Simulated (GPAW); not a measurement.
Consider rock-salt (TiN)1-x(TiC)x, x = 0.875.

```xyz
16
Lattice="0.0000 4.3170 4.3170 4.3170 0.0000 4.3170 4.3170 4.3170 0.0000" Properties=species:S:1:pos:R:3 pbc="T T T"
Ti    8.6310    8.6282    8.6298
C     2.1543    4.3097    4.3107
Ti    6.4734    6.4696    8.6282
N     4.3135    6.4678    4.3104
Ti    6.4722    8.6257    6.4688
C     4.3130    4.3097    6.4690
Ti    4.3127    6.4681    6.4668
C     6.4720    6.4690    6.4699
Ti    8.6316    6.4709    6.4724
C     2.1543    2.1500    2.1520
Ti    6.4734    4.3108    6.4689
C     4.3151    4.3103    2.1525
Ti    6.4720    6.4688    4.3114
C     4.3128    2.1506    4.3117
Ti    4.3129    4.3086    4.3095
C     6.4710    4.3088    4.3086
```

Absorber: atom 1, with 4 C at 2.16 Å, 1 N at 2.16 Å and 1 C at 2.16 Å (octahedral). Method: GPAW, LDA, excited-electron core hole (neutral cell), 16-atom cell with 6.1 Å between holes, 6×6×6 k points, dipole transitions, Gaussian full width 0.94 eV up to 4 eV, rising linearly to 3.5 eV at 25 eV.

**Question.** Predict the near-edge structure at the Ti K edge.

Main maxima up to 29 eV above the zero (height): 3.4 eV (0.39), 5.3 eV (0.52), 14.2 eV (1.88) and 17.5 eV (2.39). A K edge sees empty p states. The first eV above the zero hold little dipole weight, as the lowest empty bands are of d character; the main edge, of 4p character, rises through 0.6 near 10 eV above the zero. The total-energy difference is 4970.11 eV. One term is added: -22.68 eV, since the hole is spin-paired here and a spin-polarised one costs that much less in the free atom (computed apart). The photon energy is then 4947.43 eV. The tabulated edge of the element is 4966 eV. The functional leaves an error in such absolute values: in the free atom LDA prices this hole 13.2 eV below PBE (computed apart), and PBE is itself good to a few eV.

The Ti K spectrum (energy from the lowest empty level; intensity scaled to a mean of 1 over the first 20 eV):

```
E (eV)  isotropic  ε ∥ x  ε ∥ y
  -2.0       0.00   0.00   0.00
  -1.5       0.00   0.00   0.00
  -1.0       0.00   0.00   0.00
  -0.5       0.03   0.04   0.01
   0.0       0.11   0.14   0.05
   0.5       0.14   0.17   0.06
   1.0       0.10   0.13   0.06
   1.5       0.11   0.13   0.08
   2.0       0.15   0.17   0.11
   2.5       0.21   0.23   0.18
   3.0       0.34   0.38   0.25
   3.5       0.38   0.45   0.24
   4.0       0.29   0.32   0.25
   4.5       0.36   0.33   0.43
   5.0       0.50   0.47   0.56
   5.5       0.52   0.51   0.55
   6.0       0.47   0.47   0.48
   6.5       0.33   0.35   0.31
   7.0       0.18   0.18   0.17
   7.5       0.11   0.08   0.15
   8.0       0.14   0.10   0.23
   8.5       0.25   0.19   0.37
   9.0       0.40   0.33   0.54
   9.5       0.59   0.51   0.75
  10.0       0.79   0.72   0.93
  10.5       0.96   0.92   1.03
  11.0       1.05   1.05   1.05
  11.5       1.09   1.09   1.09
  12.0       1.13   1.09   1.20
  12.5       1.25   1.17   1.40
  13.0       1.48   1.39   1.67
  13.5       1.74   1.66   1.89
  14.0       1.87   1.84   1.95
  14.5       1.86   1.86   1.87
  15.0       1.81   1.81   1.79
  15.5       1.82   1.81   1.84
  16.0       1.94   1.91   2.02
  16.5       2.14   2.07   2.27
  17.0       2.31   2.24   2.46
  17.5       2.39   2.32   2.52
  18.0       2.32   2.28   2.39
  18.5       2.12   2.12   2.13
  19.0       1.87   1.89   1.82
  19.5       1.64   1.67   1.56
  20.0       1.46   1.50   1.38
  20.5       1.34   1.38   1.26
  21.0       1.25   1.28   1.19
  21.5       1.17   1.19   1.13
  22.0       1.09   1.10   1.07
  22.5       1.01   1.01   1.01
  23.0       0.94   0.94   0.95
  23.5       0.89   0.89   0.91
  24.0       0.86   0.85   0.88
  24.5       0.85   0.84   0.87
  25.0       0.85   0.84   0.87
  25.5       0.87   0.86   0.90
  26.0       0.93   0.91   0.95
  26.5       1.01   1.00   1.03
  27.0       1.12   1.12   1.13
  27.5       1.24   1.24   1.23
  28.0       1.35   1.36   1.32
  28.5       1.43   1.45   1.38
  29.0       1.46   1.49   1.40
  29.5       1.46   1.49   1.39
```

Quadrupole 1s→3d transitions, which feed the pre-edge, are not in the dipole spectrum. The holes are only 6.1 Å apart, so the shape is probably not converged with cell size; no larger cell was run here. Lifetime broadening is put in by hand, and intensities beyond about 20 eV depend on it and on the partial waves.

Run times and hardware (GPAW, LDA, Ti8C7N, 16 atoms, k-mesh 5×5×5, cutoff 500 eV), all on 4 MPI ranks of Arm Neoverse V1, shared host:

| run | spectrum's k-mesh | empty bands | core hole | wall time |
| --- | --- | --- | --- | --- |
| SCF | – | – | – | 4 min |
| core-level spectrum | 6×6×6 | 124 | XCH | 11 min |

[Banner, clock and machine lines of the logs are left out without a mark of their own.]

[Logs are printed without paths, hosts, clocks, repeated set-up lines and the standing remarks that a program may print on its own settings, such as how far it seeks lower states.]

[Hosts, paths, dates, database ids (printed as entryN), source tags and the programs' standing remarks are cut or masked in the printed files.]

[Lists of maxima count a maximum above −3 eV only where it reaches 4 % of the highest in the window and stands out from its surroundings by 2 % of it (1.5 % where it reaches 55 %); shoulders and weaker maxima are passed over, and of the rest the first, up to two pre-edge ones and the few strongest are named.]
